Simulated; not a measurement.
# 1T-TiSTe bilayer (AA) in a perpendicular field

What dipole does a perpendicular field induce in the 1T-TiSTe bilayer (AA)? A positive field points along +c.

Method: plane-wave DFT, r2SCAN-D4, built-in PAW.

This is a report of a sequence of runs, with most program output left out.

## (1) Starting point

The cell holds 6 atoms: 2 Te, 2 Ti and 2 S. Cell: a = 3.580 Å, b = 3.580 Å, c = 50.793 Å, α = 90.0°, β = 90.0°, γ = 120.0°. Regions: layer 1: 1T-TiSTe, 3 atoms (1 Te, 1 Ti and 1 S); layer 2: 1T-TiSTe, 3 atoms (1 Te, 1 Ti and 1 S). Vacuum lies along c.

## (2) Relaxation

The starting cell is a guess, so the in-plane lattice and the atoms are relaxed first, with the slab cut off from its images along the normal.

File input.yaml:

```yaml
crystal:
  lattice:
    - [3.58, 0.0, 0.0]
    - [-1.79, 3.1003709455, 0.0]
    - [0.0, 0.0, 50.793498658]
  atoms:
    - { symbol: Te, position: [0.6666666667, 0.3333333333, 0.4026105809] }
    - { symbol: Ti, position: [0.0, 0.0, 0.4409556927] }
    - { symbol: S, position: [0.3333333333, 0.6666666667, 0.4689920946] }
    - { symbol: Te, position: [0.6666666667, 0.3333333333, 0.5310079054] }
    - { symbol: Ti, position: [0.0, 0.0, 0.5693530171] }
    - { symbol: S, position: [0.3333333333, 0.6666666667, 0.5973894191] }
  periodic: [true, true, false]
kpoints:
  mp_grid: { grid: [12, 12, 1] }
hamiltonian:
  xc: r2scan
  dispersion: d4
scf:
  occupations: { method: fermi_dirac, width: 0.05 }
  convergence: { dr2_threshold: 1.0e-09 }
relax:
  f_tol: 0.004
  max_steps: 90
  cell: {}
output:
  write_potential: true
  write_density: true
  volumetric_format: npy
```

Run with:

```bash
> dft run input.yaml --threads 4 --pin off --max-ram 12288MiB --backend cpu --events-out ev --progress --plain --runs-dir out
```

Wall time 2.5 min (4 threads of Intel Xeon Platinum 8375C at 2.90GHz (Ice Lake), shared host); peak memory 2.1 GiB; 9.6 min of CPU time.

Relaxation path:

| step | energy less that of the first step (eV) | largest force component (eV/Å) | volume (Å³) |
| --- | --- | --- | --- |
| 1 | 0.0000 | 1.7635 | 563.77 |
| 2 | -0.3507 | 0.8711 | 566.43 |
| 3 | -0.4244 | 0.1297 | 564.79 |
| 4 | -0.4268 | 0.0665 | 566.87 |
| 5 | -0.4284 | 0.0145 | 567.70 |
| 6 | -0.4284 | 0.0017 | 568.32 |
| 7* | -0.4287 | 0.0017 | 568.32 |

Relaxation steps marked * repeat the geometry before them on a plane-wave basis chosen anew for their cell, so energy and pressure can jump there.

Forces are held to the 6 operations that the run works with; a distortion that breaks them can't arise in this run.

| cell as run | before | after | change |
| --- | --- | --- | --- |
| a (Å) | 3.580 | 3.594 | +0.4 % |
| b (Å) | 3.580 | 3.594 | +0.4 % |

The atoms that moved most (Å, along periodic axes as changes of fractional coordinates times the final cell, across vacuum about the mean position):

| atom | dx | dy | dz | length |
| --- | --- | --- | --- | --- |
| S6 | 0.000 | 0.000 | -0.239 | 0.239 |
| Te1 | 0.000 | 0.000 | 0.191 | 0.191 |
| Ti2 | 0.000 | 0.000 | 0.110 | 0.110 |
| S3 | 0.000 | 0.000 | -0.102 | 0.102 |
| Te4 | 0.000 | 0.000 | 0.059 | 0.059 |
| Ti5 | 0.000 | 0.000 | -0.019 | 0.019 |

The relaxed structure:

```cif
data_structure
_symmetry_space_group_name_H-M 'P 1'
_symmetry_Int_Tables_number 1
_cell_length_a 3.5944
_cell_length_b 3.5944
_cell_length_c 50.7935
_cell_angle_alpha 90.000
_cell_angle_beta 90.000
_cell_angle_gamma 120.000
_cell_volume 568.32
loop_
_atom_site_label
_atom_site_type_symbol
_atom_site_fract_x
_atom_site_fract_y
_atom_site_fract_z
_atom_site_occupancy
Te1 Te 0.66667 0.33333 0.40636 1
Ti2 Ti 0.00000 0.00000 0.44311 1
S3 S 0.33333 0.66667 0.46698 1
Te4 Te 0.66667 0.33333 0.53216 1
Ti5 Ti 0.00000 0.00000 0.56899 1
S6 S 0.33333 0.66667 0.59269 1
```

This step gave:

| Quantity | Value |
| --- | --- |
| energy at zero smearing | -20817.6628 eV |

The lattice constant a goes from 3.580 to 3.594 Å.

## (3) Atoms held, field 0

A sawtooth potential applies the field, turning back in the middle of the vacuum. With the dipole correction the typed value is the field outside the slab. The induced dipole is small, so the SCF threshold is tight.

The cell differs from the one that the last finished run ended in (c 50.793 → 27.464 Å).

File input.yaml:

```yaml
crystal:
  lattice:
    - [3.5944201055, 0.0, 0.0]
    - [-1.7972100527, 3.1128591232, 0.0]
    - [0.0, 0.0, 27.4642983587]
  atoms:
    - { symbol: Te, position: [0.6666666667, 0.3333333333, 0.3276981586] }
    - { symbol: Ti, position: [0.0, 0.0, 0.395664604] }
    - { symbol: S, position: [0.3333333333, 0.6666666667, 0.4398120636] }
    - { symbol: Te, position: [0.6666666667, 0.3333333333, 0.560356508] }
    - { symbol: Ti, position: [0.0, 0.0, 0.6284617177] }
    - { symbol: S, position: [0.3333333333, 0.6666666667, 0.6723018414] }
kpoints:
  mp_grid: { grid: [18, 18, 1] }
  band_path:
    path: [[0, 0, 0], [0.5, 0, 0], [0.33333333, 0.33333333, 0], [0, 0, 0]]
    npoints: 16
hamiltonian:
  xc: r2scan
  dispersion: d4
scf:
  occupations: { method: fermi_dirac, width: 0.05 }
  convergence: { dr2_threshold: 1.0e-10 }
efield:
  axis: 3
  dipole_correction: true
  ramp_position: 0.97
  ramp_width: 0.06
  amplitude: 0
output:
  dos: { projected: true, e_range: [-6, 5] }
  bader: true
  write_potential: true
  write_density: true
  volumetric_format: npy
  elf: true
```

Run time: 49 s. Hardware: 4 threads; peak memory 1.6 GiB.

Numbers from this step:

```
energy at zero smearing        : -20817.6620 eV
work function, upper face      : 5.145 eV
work function, lower face      : 4.757 eV
dipole along the normal        : -0.02398 e·Å
step between the vacuum levels : 0.3878 eV
```

Running mean over a fixed 2.7 Å (it still follows the layers) of the planar mean; the ramp of the sawtooth is left out. Table of electron's electrostatic potential energy less the Fermi level by z:

| z (Å) | electron's electrostatic potential energy less the Fermi level (eV) |
| --- | --- |
| 3.5 | 4.76 |
| 4.0 | 4.76 |
| 4.5 | 4.76 |
| 5.0 | 4.75 |
| 5.5 | 4.74 |
| 6.0 | 4.68 |
| 6.5 | 4.44 |
| 7.0 | 3.50 |
| 7.5 | 2.23 |
| 8.0 | 1.29 |
| 8.5 | -0.269 |
| 9.0 | -1.78 |
| 9.5 | -3.46 |
| 10.0 | -4.64 |
| 10.5 | -6.14 |
| 11.0 | -6.85 |
| 11.5 | -6.56 |
| 12.0 | -4.82 |
| 12.5 | -2.40 |
| 13.0 | -0.248 |
| 13.5 | 0.881 |
| 14.0 | 1.43 |
| 14.5 | 0.947 |
| 15.0 | -0.565 |
| 15.5 | -2.12 |
| 16.0 | -3.71 |
| 16.5 | -4.91 |
| 17.0 | -6.39 |
| 17.5 | -6.85 |
| 18.0 | -6.26 |
| 18.5 | -4.22 |
| 19.0 | -1.67 |
| 19.5 | 0.853 |
| 20.0 | 3.09 |
| 20.5 | 4.60 |
| 21.0 | 5.04 |
| 21.5 | 5.12 |
| 22.0 | 5.14 |
| 22.5 | 5.14 |
| 23.0 | 5.14 |
| 23.5 | 5.14 |
| 24.0 | 5.15 |

The density of states has structure finer than the step of the table below, so its rows give means over 0.2 eV, whole bins alone (the curve runs from -6 to 1.8 eV). Peaks (eV: height): -4.40: 12.2, -3.52: 27.7, -3.30: 16.7, -3.24: 12.2, 1.14: 24.7, 1.31: 23.5, 1.39: 26.4.

Density of states against energy, zero at the Fermi level; means over each step:

| energy (eV) | density of states (states/eV a cell) |
| --- | --- |
| -5.8 | 0.674 |
| -5.6 | 2.04 |
| -5.4 | 2.85 |
| -5.2 | 4.33 |
| -5.0 | 5.75 |
| -4.8 | 5.67 |
| -4.6 | 7.08 |
| -4.4 | 5.48 |
| -4.2 | 4.40 |
| -4.0 | 3.24 |
| -3.8 | 6.10 |
| -3.6 | 12.4 |
| -3.4 | 9.71 |
| -3.2 | 4.81 |
| -3.0 | 1.51 |
| -2.8 | 1.43 |
| -2.6 | 3.93 |
| -2.4 | 5.42 |
| -2.2 | 6.48 |
| -2.0 | 4.60 |
| -1.8 | 4.41 |
| -1.6 | 4.18 |
| -1.4 | 3.50 |
| -1.2 | 3.43 |
| -1.0 | 2.08 |
| -0.8 | 1.49 |
| -0.6 | 1.15 |
| -0.4 | 0.919 |
| -0.2 | 0.713 |
| 0.0 | 1.42 |
| 0.2 | 4.78 |
| 0.4 | 9.20 |
| 0.6 | 4.52 |
| 0.8 | 1.000 |
| 1.0 | 7.04 |
| 1.2 | 15.9 |
| 1.4 | 13.6 |
| 1.6 | 3.30 |

Projected DOS per atom over height of the atomic layer and energy from the Fermi level. Layers: Te Ti S Te Ti S from below.

Values in states/eV, 22 rows by 6 columns, each cell a mean:
```
0.25 0.69 0.14 0.25 0.78 0.13
0.85 6.03 0.36 1.00 6.38 0.42
0.53 2.13 0.17 0.40 1.68 0.14
0.26 1.98 0.19 0.29 2.42 0.22
0.19 2.39 0.30 0.15 1.99 0.28
0.07 0.33 0.04 0.07 0.28 0.03
0.16 0.30 0.04 0.17 0.31 0.04
0.33 0.38 0.05 0.36 0.39 0.06
0.87 0.51 0.15 0.94 0.50 0.16
0.97 0.44 0.31 1.32 0.42 0.41
1.39 0.39 0.49 1.38 0.42 0.46
1.91 0.53 0.64 1.75 0.53 0.51
1.21 0.39 0.34 0.81 0.29 0.38
0.38 0.15 0.22 0.30 0.11 0.17
0.87 0.77 1.68 1.11 1.25 2.42
0.81 1.51 3.02 0.41 1.16 2.53
0.22 0.41 1.10 0.46 0.51 1.36
0.82 0.37 0.93 0.74 0.45 1.11
1.42 0.63 1.63 1.24 0.56 1.54
0.35 0.55 1.56 0.60 0.55 1.23
0.31 0.34 0.69 0.38 0.30 0.50
0.12 0.11 0.17 0.09 0.07 0.10
```
Columns: height of the atomic layer (Å) from 9 to 18.5 (not evenly spaced); rows upwards: energy from the Fermi level (eV) from -5.96 to 1.78.

The electronic bands at the labelled points (eV, zero at the Fermi level):

| point | band 31 | band 32 | band 33 | band 34 | band 35 | band 36 | band 37 | band 38 |
| --- | --- | --- | --- | --- | --- | --- | --- | --- |
| Γ | 0.15 | 0.15 | 0.16 | 0.16 | 0.71 | 0.71 | 0.78 | 0.78 |
| halfway | -1.89 | -1.50 | -0.86 | -0.80 | 0.23 | 0.28 | 1.20 | 1.26 |
| M | -2.55 | -2.23 | -1.20 | -1.13 | 0.01 | 0.08 | 1.11 | 1.12 |
| halfway | -2.64 | -2.35 | -2.32 | -2.27 | 0.41 | 0.56 | 1.11 | 1.14 |
| K | -3.06 | -2.71 | -2.59 | -2.52 | 0.85 | 0.89 | 0.90 | 0.94 |
| halfway | -1.87 | -1.69 | -1.58 | -1.47 | 0.41 | 0.49 | 0.96 | 1.06 |
| Γ | 0.15 | 0.15 | 0.16 | 0.16 | 0.71 | 0.71 | 0.78 | 0.78 |

Electrostatic potential energy in the ca plane at fractional y = 0.000, with atoms of Ti within 0.2 Å of it. With pseudopotentials it is smooth inside the atoms' cores, unlike the true potential.

Values in eV, 5 rows by 16 columns, each cell a mean:
```
  6   6   6   6   6   4  -5 -31 -12   5   6   5   2 -23 -25   2
  6   6   6   6   5  -2   0  -4   0   4   6   1  -2  -2  -3   2
  6   6   6   6   4  -8  -2   2   0   3   5  -2  -7   2   1   1
  6   6   6   6   5   1  -1 -11  -2   4   6   2   0  -7  -8   2
  6   6   6   6   6   4  -7 -35 -15   5   6   5   2 -27 -29   1
```
Columns run along c (16.0 Å, from fractional 0.13 to 0.71 of the cell; values clipped at the 3rd and 97th percentile), rows up along a (3.6 Å). Atoms in or near the plane, at fractional coordinates: Ti at (0.40, 0.00), Ti at (0.63, 0.00).

Valence density in the ca plane at fractional y = 0.000, with atoms of Ti within 0.2 Å of it. It is the smooth field of the valence electrons, not physical close to the nuclei.

Ten steps, logarithmic in the rise over the least value, from '0' (0.00 × 1e0 e/Å³) to '9' (9.64 × 1e0 e/Å³), each cell a mean:
```
00000000000000000011123799741100000011125898
00000000000000000112222466422100000112223565
00000000000000001122322222232210001223322222
00000000000000001233332212233221011233332222
00000000000000001233332212333321011233332222
00000000000000001223332222233211001233322222
00000000000000000122222344322110001122222343
00000000000000000011223688631100000111224787
00000000000000000011124899841000000011126999
```
Columns run along c (16.0 Å, from fractional 0.07 to 0.65 of the cell), rows up along a (3.6 Å). Atoms in or near the plane, at fractional coordinates: Ti at (0.40, 0.00), Ti at (0.63, 0.00).

ELF in the ca plane at fractional y = 0.000, with atoms of Ti within 0.2 Å of it. It is the smooth field of the valence electrons, not physical close to the nuclei.

Values, 5 rows by 16 columns, each cell a mean:
```
0.00 0.00 0.00 0.00 0.00 0.03 0.16 0.29 0.36 0.41 0.14 0.04 0.09 0.28 0.27 0.49
0.00 0.00 0.00 0.00 0.02 0.27 0.58 0.59 0.31 0.32 0.65 0.19 0.39 0.58 0.47 0.20
0.00 0.00 0.00 0.00 0.04 0.44 0.67 0.56 0.42 0.54 0.77 0.26 0.50 0.56 0.55 0.36
0.00 0.00 0.00 0.00 0.01 0.17 0.48 0.56 0.28 0.28 0.52 0.14 0.30 0.55 0.41 0.24
0.00 0.00 0.00 0.00 0.00 0.01 0.09 0.19 0.36 0.40 0.08 0.02 0.05 0.19 0.25 0.43
```
Columns run along c (16.0 Å, from fractional 0.07 to 0.65 of the cell), rows up along a (3.6 Å). Atoms in or near the plane, at fractional coordinates: Ti at (0.40, 0.00), Ti at (0.63, 0.00).

The work function of the upper face is 5.14 eV.

## (4) Atoms held, field 0.1 V/Å

Changes to input.yaml since step 3:

```diff
@@ -26,8 +26,6 @@
   dipole_correction: true
-  ramp_position: 0.97
-  ramp_width: 0.06
-  amplitude: 0
+  ramp_position: 0.9545
+  ramp_width: 0.079
+  amplitude: 0.1
 output:
-  dos: { projected: true, e_range: [-6, 5] }
-  bader: true
   write_potential: true
@@ -35,2 +33 @@
   volumetric_format: npy
-  elf: true
```

Run time: 32 s. Hardware: 4 threads; peak memory 1.6 GiB.

The dipole is 0.0476 e·Å, 0.0716 e·Å from its value without field.

## (5) Atoms held, field -0.1 V/Å

Changes to input.yaml since step 4:

```diff
@@ -28,3 +28,3 @@
   ramp_width: 0.079
-  amplitude: 0.1
+  amplitude: -0.1
 output:
```

It took 31 s on 4 threads; peak memory 1.6 GiB.

The dipole is -0.0956 e·Å, -0.0716 e·Å from its value without field.

## (6) Atoms held, field 0.2 V/Å

Changes to input.yaml since step 5:

```diff
@@ -28,3 +28,3 @@
   ramp_width: 0.079
-  amplitude: -0.1
+  amplitude: 0.2
 output:
```

It took 32 s on 4 threads; peak memory 1.6 GiB; 2.1 min of CPU time.

The dipole is 0.119 e·Å, 0.143 e·Å from its value without field.

## (7) Single point, field -0.2 V/Å

Changes to input.yaml since step 6:

```diff
@@ -28,3 +28,3 @@
   ramp_width: 0.079
-  amplitude: 0.2
+  amplitude: -0.2
 output:
```

Elapsed: 33 s, on 4 threads; peak memory 1.6 GiB.

The dipole is -0.167 e·Å, -0.143 e·Å from its value without field.

## (8) Single point, field 0.35 V/Å

Changes to input.yaml since step 7:

```diff
@@ -26,6 +26,8 @@
   dipole_correction: true
-  ramp_position: 0.9545
-  ramp_width: 0.079
-  amplitude: -0.2
+  ramp_position: 0.9332
+  ramp_width: 0.1217
+  amplitude: 0.35
 output:
+  dos: { projected: true, e_range: [-6, 5] }
+  bader: true
   write_potential: true
@@ -33 +35,2 @@
   volumetric_format: npy
+  elf: true
```

It took 53 s on 4 threads; peak memory 1.6 GiB; 3.5 min of CPU time.

The dipole is 0.227 e·Å, 0.251 e·Å from its value without field.

## (9) Response, atoms held

This step: plane-wave DFT, r2SCAN-D4, built-in PAW; response to a field along the normal, atoms held.

The dipoles give the slope, and the difference of two potentials shows where the field is screened.

Numbers from this step:

```
equivalent conductor thickness p/(ε₀AE) : 11.58 Å
distance between the outer atoms        : 9.464 Å
```

Table of dipole of the cell by applied field:

| applied field (V/Å) | dipole of the cell (e·Å) |
| --- | --- |
| -0.200 | -0.167 |
| -0.100 | -0.0956 |
| 0.000 | -0.0240 |
| 0.100 | 0.0476 |
| 0.200 | 0.119 |
| 0.350 | 0.227 |

Local field over the applied field, running mean. From the potentials at -0.1 and 0.1 V/Å; running mean over 2.5 Å. The local field over applied field by z:

z (Å), local field over applied field and a bar:
```
        5      0.993 ##############################
        6      0.945 ############################
        7      0.735 ######################
        8      0.395 ############
        9      0.106 ###
       10      0.023 
       11      0.019 
       12      0.025 #
       13      0.026 #
       14      0.024 
       15      0.008 
       16      0.012 
       17      0.021 
       18      0.089 ##
       19      0.350 ##########
       20      0.706 #####################
       21      0.943 ############################
       22      0.994 ##############################
       23      1.000 ##############################
```

Electrons, planar mean, per unit field. The induced electron density by z:

| z (Å) | induced electron density (e/Å³ per V/Å) |
| --- | --- |
| 4.5 | 8.9e-6 |
| 5.0 | 2.9e-5 |
| 5.5 | 9.0e-5 |
| 6.0 | 2.7e-4 |
| 6.5 | 7.3e-4 |
| 7.0 | 0.00171 |
| 7.5 | 0.00304 |
| 8.0 | 0.00298 |
| 8.5 | 0.00104 |
| 9.0 | 8.4e-4 |
| 9.5 | 6.3e-4 |
| 10.0 | -3.1e-4 |
| 10.5 | -6.1e-4 |
| 11.0 | 1.4e-4 |
| 11.5 | 2.7e-4 |
| 12.0 | 1.2e-4 |
| 12.5 | -1.4e-4 |
| 13.0 | -2.1e-4 |
| 13.5 | -2.9e-5 |
| 14.0 | 1.9e-4 |
| 14.5 | 2.2e-4 |
| 15.0 | 7.1e-5 |
| 15.5 | 3.1e-5 |
| 16.0 | -6.2e-5 |
| 16.5 | -4.5e-4 |
| 17.0 | 9.6e-5 |
| 17.5 | 3.8e-4 |
| 18.0 | -7.5e-4 |
| 18.5 | -8.0e-4 |
| 19.0 | -0.00276 |
| 19.5 | -0.00357 |
| 20.0 | -0.00203 |
| 20.5 | -7.9e-4 |
| 21.0 | -2.5e-4 |
| 21.5 | -7.5e-5 |
| 22.0 | -2.1e-5 |
| 22.5 | -5.7e-6 |
| 23.0 | -1.6e-6 |

By hand: between -0.1 and 0.1 V/Å the dipole changes by 0.1433 e·Å, a slope of 0.7163 e·Å²/V. A perfect conductor of thickness t has p = ε₀AEt, so t = 180.95 × 0.7163 / 11.189 = 11.58 Å (e/ε₀ = 180.95 V·Å, A in Å²).

The induced dipole is that of a conductor 11.58 Å thick.

## (10) Relaxing in the field, field 0.1 V/Å

This step: plane-wave DFT, r2SCAN-D4, built-in PAW.

Now the atoms may follow the field. A weak field makes forces of meV/Å to tens of meV/Å, so the force tolerance is set well below the usual one.

input.yaml, the sections that differ from step 8:

```yaml
kpoints:
  mp_grid: { grid: [12, 12, 1] }
efield:
  axis: 3
  dipole_correction: true
  ramp_position: 0.9545
  ramp_width: 0.079
  amplitude: 0.1
relax:
  f_tol: 0.001
  max_steps: 60
output:
  write_potential: true
  write_density: true
  volumetric_format: npy
# crystal, hamiltonian, scf: as in step 8
```

It took 45 s on 4 threads; peak memory 1.4 GiB; 2.9 min of CPU time.

No atom moved by 0.005 Å in the relaxation.

This step gave:

```yaml
energy_at_zero_smearing: -20817.6656 eV
dipole_along_the_normal: 0.04781 e·Å
```

The relaxation took 4 steps and lowered the energy by 2.3e-5 eV; the largest force on the free atoms ends at 3.5e-4 eV/Å.

The dipole is 0.0478 e·Å, 0.0718 e·Å from its value without field.

## (11) Relaxing in the field, field -0.1 V/Å

The opposite sign, again from the field-free geometry; the difference of the two cancels what relaxes without a field.

Changes to input.yaml since step 10:

```diff
@@ -25,3 +25,3 @@
   ramp_width: 0.079
-  amplitude: 0.1
+  amplitude: -0.1
 relax:
```

It took 52 s on 4 threads; peak memory 1.4 GiB.

No atom moved by 0.005 Å in the relaxation.

This step gave:

```yaml
energy_at_zero_smearing: -20817.6703 eV
dipole_along_the_normal: -0.09595 e·Å
```

The relaxation took 5 steps and lowered the energy by 2.9e-5 eV; the largest force on the free atoms ends at 1.3e-5 eV/Å.

The dipole is -0.0959 e·Å, -0.0720 e·Å from its value without field.

[end of part 1 of 2]

[Logs are printed without paths, hosts, clocks, repeated set-up lines and the standing remarks that a program may print on its own settings, such as how far it seeks lower states.]

[Hosts, paths, dates, database ids (printed as entryN), source tags and the programs' standing remarks are cut or masked in the printed files.]

[Maps of the electrostatic potential energy from the program leave out the sawtooth potential of an applied field or a dipole correction, so their vacuum need not be flat; planar profiles and work functions include it.]

[The density of states shown here was stored with 400 of the rows of the run's finer table, so its peaks can read low, often by over a quarter, or be missed, and its means over a window can be off by a tenth or more.]
